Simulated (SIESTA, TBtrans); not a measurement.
# 5 layers of MgO(001) between ordered CoFe, Fe at both faces (100) leads (relaxed at zero bias, lead layers held): electron transport, part 2 of 5

Aim: how much does the transmission of 5 layers of MgO(001) between ordered CoFe, Fe at both faces (100) leads (relaxed at zero bias, lead layers held) hang on the level of theory, and what does each level cost? The current runs along the third cell vector; the first and last atoms are layers of the leads.

SIESTA 5.4.2 and TBtrans 5.4.2; PBE, numerical atomic orbitals (DZP), PseudoDojo norm-conserving files converted to PSML; other levels are named step by step (the session's first sound run).

So far. Step 2 (Relaxing the channel): The path lists 10 of the run's 11 geometries; the energy of the last one is missing from the table. From the first geometry to the last the energy changes by -0.129 eV.

### 3. The electrode

This step: PBE, numerical atomic orbitals (DZP), PseudoDojo norm-conserving files converted to PSML; periodic bulk run (SIESTA 5.4.2).

System of this step: principal layer of the lead. The cell holds 6 atoms: 3 Co and 3 Fe. Cell: a = 2.857 Å, b = 2.857 Å, c = 8.571 Å, α = 90.0°, β = 90.0°, γ = 90.0°. The structure's axis is c.

The half-infinite leads enter through self-energies, which come from the Hamiltonian of one bulk principal layer. This run also gives the lead's Fermi level, to which the junction is matched.

Input file ELEC.fdf:

```
SystemLabel ELEC
NumberOfAtoms 6
NumberOfSpecies 4
%block ChemicalSpeciesLabel
  1 27 Co
  2 26 Fe
  3 8 O
  4 12 Mg
%endblock ChemicalSpeciesLabel
LatticeConstant 1.0 Ang
%block LatticeVectors
  2.857000 0.000000 0.000000
  0.000000 2.857000 0.000000
  0.000000 0.000000 8.571000
%endblock LatticeVectors
AtomicCoordinatesFormat Ang
%block AtomicCoordinatesAndAtomicSpecies
  0.000000 0.000000 0.714250 1
  1.428500 1.428500 2.142750 2
  0.000000 0.000000 3.571250 1
  1.428500 1.428500 4.999750 2
  0.000000 0.000000 6.428250 1
  1.428500 1.428500 7.856750 2
%endblock AtomicCoordinatesAndAtomicSpecies
%block DM.InitSpin
  1 1.80
  2 2.60
  3 1.80
  4 2.60
  5 1.80
  6 2.60
%endblock DM.InitSpin
XC.Functional GGA
XC.Authors PBE
PAO.BasisSize DZP
PAO.EnergyShift 0.01 Ry
PAO.SplitNorm 0.15
Mesh.Cutoff 300 Ry
ElectronicTemperature 300 K
Spin polarized
MaxSCFIterations 200
SCF.MustConverge true
SCF.DM.Tolerance 0.0001
SCF.H.Tolerance 0.001 eV
SCF.Mixer.Method Pulay
SCF.Mixer.Weight 0.05
SCF.Mixer.History 10
WriteMullikenPop 1
%block kgrid.MonkhorstPack
  10 0 0 0.0
  0 10 0 0.0
  0 0 12 0.0
%endblock kgrid.MonkhorstPack
Diag.ParallelOverK true
TS.HS.Save true
TS.DE.Save true
```

The run is started by

```sh
OMP_NUM_THREADS=1 mpirun -n 4 siesta ELEC.fdf > periodic.lead.out
```

Log:

```text
[set-up: chosen lines alone; mixer, timer, moment and ruler lines and repeats of a warning are left out throughout]
                           *  WELCOME TO SIESTA  *
reinit: Reading from file ELEC.fdf
reinit: System Label: ELEC
Semicore shell(s) with  8 electrons included in the valence for Co
Semicore shell(s) with  8 electrons included in the valence for Fe
Semicore shell(s) with  8 electrons included in the valence for Mg
%block PAO.Basis                 # Define Basis set
# WARNING: This information might be incomplete!
Co                    5                    # Species label, number of l-shells
 n=3   0   1                         # n, l, Nzeta
   2.290
   1.000
 n=4   0   2                         # n, l, Nzeta
   6.393      4.640
   1.000      1.000
 n=3   1   1                         # n, l, Nzeta
   2.537
   1.000
 n=4   1   1                         # n, l, Nzeta
   6.393
   1.000
 n=3   2   2                         # n, l, Nzeta
   3.921      2.439
   1.000      1.000
Fe                    5                    # Species label, number of l-shells
 n=3   0   1                         # n, l, Nzeta
   2.379
   1.000
 n=4   0   2                         # n, l, Nzeta
   6.575      4.796
   1.000      1.000
 n=3   1   1                         # n, l, Nzeta
   2.635
   1.000
 n=4   1   1                         # n, l, Nzeta
   6.575
   1.000
 n=3   2   2                         # n, l, Nzeta
   4.098      2.575
   1.000      1.000
O                     2                    # Species label, number of l-shells
 n=2   0   2                         # n, l, Nzeta
   3.532      2.299
   1.000      1.000
 n=2   1   2 P   1                   # n, l, Nzeta, Polarization, NzetaPol
   4.300      2.782
   1.000      1.000
Mg                    4                    # Species label, number of l-shells
 n=2   0   1                         # n, l, Nzeta
   2.332
   1.000
 n=3   0   2                         # n, l, Nzeta
   7.124      5.248
   1.000      1.000
 n=2   1   1                         # n, l, Nzeta
   2.593
   1.000
 n=3   1   1                         # n, l, Nzeta
   7.124
   1.000
%endblock PAO.Basis
siesta: System type = bulk
initatomlists: Number of atoms, orbitals, and projectors:      6   114   108
redata: Spin configuration                          = collinear
redata: Mesh Cutoff                                 =   300.0000 Ry
redata: Max. number of SCF Iter                     =      200
Total number of electrons:    99.000000
siesta: k-grid: Number of k-points = 660
Attempting to read DM from file... Failed...
InitMesh: MESH = 30 x 30 x 90 = 81000
InitMesh: Mesh cutoff (required, used) =   300.000   304.736 Ry
[...]
iscf     Eharris(eV)        E_KS(eV)     FreeEng(eV)     dDmax    Ef(eV) dHmax(eV)
   scf:    1   -22648.617837   -22699.162567   -22699.171494  0.624144 -1.592092 15.077845
   scf:    2   -22710.876692   -22705.548266   -22705.557175  0.075113 -1.923840 10.775844
   scf:    3   -22721.283929   -22714.479311   -22714.488351  0.166903 -2.760389  7.239078
   scf:    4   -22720.404790   -22719.046419   -22719.055887  0.176059 -3.902819  0.433648
   scf:    5   -22719.002016   -22719.048084   -22719.057400  0.015869 -3.839229  0.818170
   scf:    6   -22719.214407   -22719.144905   -22719.153387  0.055373 -3.778981  0.276271
   scf:    7   -22719.153222   -22719.151033   -22719.159501  0.002804 -3.784052  0.080450
   scf:    8   -22719.129988   -22719.144880   -22719.153116  0.007463 -3.772074  0.305983
   scf:    9   -22719.145404   -22719.152385   -22719.160588  0.004854 -3.786022  0.110409
   scf:   10   -22719.153694   -22719.153527   -22719.161760  0.001749 -3.782825  0.006376
   scf:   11   -22719.153727   -22719.153617   -22719.161791  0.001178 -3.779878  0.005280
   scf:   12   -22719.153602   -22719.153612   -22719.161794  0.000246 -3.779827  0.004462
   scf:   13   -22719.153617   -22719.153614   -22719.161793  0.000091 -3.779852  0.004692
   scf:   14   -22719.153615   -22719.153615   -22719.161795  0.000041 -3.780135  0.001106
   scf:   15   -22719.153617   -22719.153616   -22719.161795  0.000021 -3.780087  0.000260
SCF Convergence by DM+H criterion
max |DM_out - DM_in|         :     0.0000208218
max |H_out - H_in|      (eV) :     0.0002597290
SCF cycle converged after 15 iterations
[...]
siesta: E_KS(eV) =           -22719.1536
[...]
Max    0.000000    constrained
[...]
siesta: Final energy (eV):
siesta:  Band Struct. =   -3644.181277
siesta:       Kinetic =   10247.347663
siesta:       Hartree =    5730.876837
siesta:         Edftu =       0.000000
siesta:       Eso     =       0.000000
siesta:    Ext. field =       0.000000
siesta:         Exch. =   -3558.206454
siesta:         Corr. =    -183.475102
siesta:     Bulk bias =       0.000000
siesta:   Exch.-corr. =   -3741.681556
siesta:  Ion-electron =  -22177.981966
siesta:       Ion-ion =  -12777.714595
siesta:       Ekinion =       0.000000
siesta: D3 dispersion =       0.000000
siesta:         Total =  -22719.153616
siesta:         Fermi =      -3.780087
[...]
WARNING: BASIS_ENTHALPY and BASIS_HARRIS_ENTHALPY files are deprecated. They will be removed in future releases.
[...]
Mulliken Atomic Populations:
Atom #   charge [q] valence [e]      Sz [e]  Species
     1    -0.008506   17.008506    1.734920  Co
     2     0.008506   15.991494    2.919109  Fe
     3    -0.008506   17.008506    1.734920  Co
     4     0.008506   15.991494    2.919109  Fe
     5    -0.008506   17.008506    1.734920  Co
     6     0.008506   15.991494    2.919109  Fe
-------------------------------------------
 Total     0.000000               13.962087
[...]
Job completed
Job completed
```

It took 71 s on 4 MPI ranks of Arm Neoverse V1, shared host; peak memory 0.82 GiB.

Numbers from this step:

```
free energy                                    : -22719.1618 eV
Fermi energy                                   : -3.780 eV
orbitals                                       : 114
largest coupling past the next principal layer : 0 eV
```

Mulliken moment by atom:

```csv
atom,Mulliken moment (μB)
Co1,1.74
Fe2,2.92
Co3,1.74
Fe4,2.92
Co5,1.74
Fe6,2.92
```

SIESTA lists orbital radii in bohr. The longest on the lead's atoms, 6.58 bohr, is 3.48 Å, so two such orbitals overlap up to 6.96 Å; the nearest atoms of layers two apart are 10.20 Å apart. The projectors of the pseudopotentials let the Hamiltonian reach a little farther than the overlap.

A principal layer may touch only the next one. The stored Hamiltonian has no element past the next layer.

(Part 2 of 5 ends here.)

[Logs are printed without paths, hosts, clocks, repeated set-up lines and the standing remarks that a program may print on its own settings, such as how far it seeks lower states.]

[Hosts, paths, dates, database ids (printed as entryN), source tags and the programs' standing remarks are cut or masked in the printed files.]

[The hand estimate by Mott's formula is printed only where it lies within 25 % of the full integral.]
